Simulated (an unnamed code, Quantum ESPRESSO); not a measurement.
# Complex bands of CaTiO3, cubic perovskite type, lattice constant set to 3.831 Å, part 2 of 2

Wanted: the complex band structure of CaTiO3, cubic perovskite type, lattice constant set to 3.831 Å, as for a tunnel barrier.

Quantum ESPRESSO 7.5; plane-wave DFT, LDA, PseudoDojo norm-conserving pseudopotentials; cross-check by the unnamed code with PAW datasets.

So far. Step 3 (Complex bands with pwcond.x): At one point across a stray real state inside the gap, an artefact of the basis, interrupts the stop band; the peak is read over the whole gap. Step 5 (Complex bands with pwcond.x, with kind = 1): The message: “do_cond (5010): reading inputcond namelist”. The namelist reader stops at a key that the namelist doesn't hold; the line has to be put right or, where the proper key already stands in the input, deleted.

## Step 6: Cross-check with the unnamed code

As a check, the same structure is run in the unnamed code.

Level of this step: plane-wave DFT, LDA, unnamed-code PAW (unnamed code).

File input.yaml:

```yaml
crystal:
  lattice:
    - [3.831, 0.0, 0.0]
    - [0.0, 3.831, 0.0]
    - [0.0, 0.0, 3.831]
  atoms:
    - { symbol: Ca, position: [0.0, 0.0, 0.0] }
    - { symbol: O, position: [0.5, 0.5, 0.0] }
    - { symbol: Ti, position: [0.5, 0.5, 0.5] }
    - { symbol: O, position: [0.5, 0.0, 0.5] }
    - { symbol: O, position: [0.0, 0.5, 0.5] }
kpoints:
  mp_grid: { grid: [6, 6, 6] }
hamiltonian:
  xc: lda
scf:
  occupations: { method: fixed }
  convergence: { dr2_threshold: 1.0e-09 }
output:
  transmission:
    leads: [[0, 0]]
    kpoints: [[0, 0], [0.5, 0], [0.5, 0.5], [0.25, 0]]
    e_range: [-2.04, 4.93]
    de: 0.17
```

On the command line:

```sh
> dft run input.yaml --threads 2 --pin off --max-ram 4096MiB --backend cpu --events-out ev --progress --plain --runs-dir out
```

The job ended after 11 s (2 threads of Intel Xeon 6975P-C (Granite Rapids), shared host; peak memory 0.47 GiB; 15 s of CPU time).

Read from the output:

| Item | Value |
| --- | --- |
| free energy | -5897.2880 eV |
| gap by band count | 1.846 eV |
| symmetry operations | 48 |
| slowest decay at the grid energy nearest mid-gap | 0.2453 Å⁻¹ |
| peak of the smallest κ at the zone centre | 0.2453 Å⁻¹ |
| peak of the smallest κ at (1/2, 0) | 0.2834 Å⁻¹ |
| peak of the smallest κ at (1/2, 1/2) | 0.3482 Å⁻¹ |
| peak of the smallest κ at (1/4, 0) | 0.2678 Å⁻¹ |
| valence top, on the run's zero | 9.289 eV |

K across = (0, 0) in the cell's reciprocal vectors; values within 0.0025 1/Å of each other count once, columns are sorted by size at each energy, a dash where no further value was kept. The Im kz of the slowest decaying states by energy, zero at the highest filled level of the SCF mesh:

```
energy (eV)  decay 1 (Å⁻¹)  decay 2 (Å⁻¹)  decay 3 (Å⁻¹)
      -2.04          0.429           1.03           1.22
      -1.87          0.451           1.02           1.21
      -1.53          0.486          0.997           1.17
      -1.36          0.500          0.985           1.15
      -1.02          0.197          0.232          0.522
      -0.85          0.267          0.293          0.420
      -0.68          0.336          0.351          0.539
      -0.34         0.0816          0.155          0.396
      -0.17          0.130          0.213          0.417
       0.00          0.162          0.239          0.434
       0.17          0.186          0.252          0.447
       0.34          0.205          0.258          0.458
       0.68          0.234          0.254          0.474
       0.85          0.245          0.479          0.559
       1.02          0.234          0.254          0.482
       1.36          0.194          0.268          0.485
       1.53          0.161          0.273          0.484
       1.87          0.279          0.478          0.535
       2.04          0.280          0.473          0.528
       2.21          0.280          0.376          0.466
       2.55          0.277          0.449          0.502
       2.72          0.274          0.439          0.492
       3.06          0.264          0.412          0.468
       3.23          0.257          0.395          0.454
       3.57          0.237          0.354          0.422
       3.74          0.224          0.328          0.402
       3.91          0.207          0.297          0.373
       4.25          0.154          0.181          0.205
       4.42         0.0914          0.116          0.220
       4.76         0.0926          0.196          0.241
       4.93          0.196          0.337          0.610
```

K across = (0, 0) in the cell's reciprocal vectors. Re kz of states that move upwards against energy, zero at the highest filled level of the SCF mesh:

```
energy (eV)  channel 1 (Å⁻¹)  channel 2 (Å⁻¹)  channel 3 (Å⁻¹)  channel 4 (Å⁻¹)
      -2.04           -0.655           -0.433           -0.433           -0.433
      -1.70           -0.398           -0.358           -0.300           -0.300
      -1.36           -0.287           -0.173           -0.138           -0.138
      -1.02           -0.215                -                -                -
      -0.68           -0.485           -0.485           -0.131                -
      -0.34                -                -                -                -
       0.00                -                -                -                -
       0.34                -                -                -                -
       0.68                -                -                -                -
       1.02                -                -                -                -
       1.36                -                -                -                -
       1.87           0.0475           0.0475            0.184                -
       2.21            0.196            0.196                -                -
       2.55            0.289            0.289                -                -
       2.89            0.374            0.374                -                -
       3.23            0.461            0.461                -                -
       3.57            0.558            0.558                -                -
       3.91            0.697            0.697                -                -
       4.25                -                -                -                -
       4.59            0.126            0.162                -                -
       4.93           0.0829            0.187            0.296                -
```

K across = (1/2, 0) in the cell's reciprocal vectors; values within 0.0025 1/Å of each other count once, columns are sorted by size at each energy, a dash where no further value was kept. Im kz of the slowest decaying states against energy, zero at the highest filled level of the SCF mesh:

```
energy (eV)  decay 1 (Å⁻¹)  decay 2 (Å⁻¹)  decay 3 (Å⁻¹)
      -2.04         0.0622          0.405          0.575
      -1.70          0.399          0.645           1.04
      -1.36          0.523          0.693           1.04
      -1.02          0.601          0.726          0.994
      -0.68         0.0736         0.0997          0.655
      -0.34          0.174          0.224          0.692
       0.00          0.182          0.223          0.270
       0.34          0.255          0.289          0.433
       0.68          0.277          0.289          0.554
       1.02          0.274          0.292          0.566
       1.36          0.242          0.303          0.567
       1.53          0.218          0.306          0.565
       1.87          0.139          0.311          0.555
       2.21          0.311          0.538          0.766
       2.55          0.307          0.514          0.754
       2.89          0.299          0.481          0.740
       3.23          0.286          0.434          0.729
       3.57          0.268          0.363          0.737
       3.91          0.209          0.240          0.673
       4.25          0.187          0.199          0.315
       4.59          0.123          0.211          0.285
       4.93          0.320          0.351          0.374
```

K across = (1/2, 1/2) in the cell's reciprocal vectors; values within 0.0025 1/Å of each other count once, columns are sorted by size at each energy, a dash where no further value was kept. Im kz of the slowest decaying states against energy, zero at the highest filled level of the SCF mesh:

```
energy (eV)  decay 1 (Å⁻¹)  decay 2 (Å⁻¹)  decay 3 (Å⁻¹)
      -2.04         0.0179          0.717           1.11
      -1.87          0.727           1.11           1.23
      -1.53          0.113          0.745           1.12
      -1.36          0.155          0.752           1.11
      -1.02          0.210          0.765           1.01
      -0.85          0.231          0.771          0.949
      -0.68          0.248          0.776          0.874
      -0.34          0.276          0.644          0.784
      -0.17          0.288          0.384          0.787
       0.00         0.0157         0.0522          0.298
       0.17          0.185          0.307          0.540
       0.34          0.259          0.315          0.677
       0.68          0.328          0.360          0.796
       0.85          0.333          0.399          0.797
       1.02          0.337          0.434          0.797
       1.36          0.344          0.495          0.796
       1.53          0.346          0.521          0.795
       1.87          0.348          0.566          0.792
       2.04          0.348          0.585          0.790
       2.21          0.348          0.602          0.787
       2.55          0.345          0.628          0.782
       2.72          0.343          0.637          0.778
       3.06          0.336          0.647          0.771
       3.23          0.331          0.648          0.767
       3.57          0.320          0.543          0.644
       3.74          0.313          0.417          0.637
       3.91          0.258          0.305          0.569
       4.25          0.286          0.349          0.615
       4.42          0.274          0.605          0.707
       4.76         0.0986          0.195          0.246
       4.93          0.186          0.229          0.380
```

K across = (1/4, 0) in the cell's reciprocal vectors; values within 0.0025 1/Å of each other count once, columns are sorted by size at each energy, a dash where no further value was kept. Table of Im kz of the slowest decaying states by energy, zero at the highest filled level of the SCF mesh:

```
energy (eV)  decay 1 (Å⁻¹)  decay 2 (Å⁻¹)  decay 3 (Å⁻¹)
      -2.04          0.296          0.748          0.942
      -1.87          0.117          0.218          0.679
      -1.70          0.315          0.350          0.652
      -1.53          0.434          0.450          0.531
      -1.36          0.127          0.530          0.603
      -1.02          0.517          0.641          0.684
      -0.85          0.413          0.677          0.710
      -0.68          0.231          0.705          0.730
      -0.51          0.106          0.147          0.332
      -0.34          0.152          0.203          0.377
      -0.17          0.184          0.235          0.406
       0.00          0.208          0.255          0.426
       0.17          0.227          0.267          0.440
       0.34          0.243          0.274          0.450
       0.68          0.268          0.273          0.460
       0.85          0.266          0.277          0.462
       1.02          0.255          0.285          0.461
       1.19          0.240          0.292          0.458
       1.36          0.219          0.297          0.453
       1.53          0.191          0.301          0.446
       1.70          0.152          0.305          0.437
       1.87         0.0885          0.307          0.425
       2.04          0.309          0.411          0.744
       2.21          0.310          0.393          0.732
       2.55          0.311          0.343          0.706
       2.72          0.306          0.312          0.691
       2.89          0.247          0.320          0.606
       3.06          0.215          0.339          0.659
       3.23          0.256          0.360          0.429
       3.40          0.258          0.373          0.594
       3.57          0.252          0.378          0.601
       3.74          0.242          0.378          0.578
       3.91          0.229          0.373          0.553
       4.25          0.172          0.185          0.190
       4.42          0.159          0.230          0.240
       4.59          0.113          0.272          0.281
       4.76          0.272          0.304          0.316
       4.93          0.227          0.331          0.345
```

## Step 7: The arithmetic

T falls as exp(−2κd). With κ = 0.241 1/Å, 10 Å of barrier pass exp(−2 × 0.241 × 10) = 0.0080 of that channel, interfaces aside.

## Step 8: Summary of results

| Quantity | Value |
| --- | --- |
| gap on the SCF mesh | 1.87 eV |
| smallest κ at mid-gap among the four k points, at the zone centre | 0.241 Å⁻¹ |
| peak of the smallest κ in the stop band at the zone centre | 0.247 Å⁻¹ |
| peak of the smallest κ in the stop band at (1/2, 0) | 0.283 Å⁻¹ |
| peak of the smallest κ in the stop band at (1/2, 1/2) | 0.350 Å⁻¹ |
| peak of the smallest κ in the stop band at (1/4, 0) | 0.269 Å⁻¹ |
| energy of the peak at the zone centre, over the highest filled level | 0.85 eV |
| peak at the zone centre by the unnamed code | 0.245 Å⁻¹ |

In words: With a gap of 1.87 eV on the mesh, the smallest κ at mid-gap among the four k points, at the zone centre is 0.241 Å⁻¹ (LDA, PseudoDojo norm-conserving). For a barrier with the Fermi level at mid-gap the slowest state found, at the zone centre, loses a factor of ten in probability every 4.8 Å or so. Stop bands away from the zone centre are mostly wider than the gap, so their peaks can lie above the conduction bottom. At the zone centre pwcond's peak is 0.247 and the unnamed code's 0.245 1/Å, 1 % apart. A semilocal gap is too small, often by a third to a half and by more in narrow-gap crystals, so real barriers decay faster.

[Logs are printed without paths, hosts, clocks, repeated set-up lines and the standing remarks that a program may print on its own settings, such as how far it seeks lower states.]

[Hosts, paths, dates, database ids (printed as entryN), source tags and the programs' standing remarks are cut or masked in the printed files.]

[Maps of the electrostatic potential energy from the unnamed code leave out the sawtooth potential of an applied field or a dipole correction, so their vacuum need not be flat; planar profiles and work functions include it.]
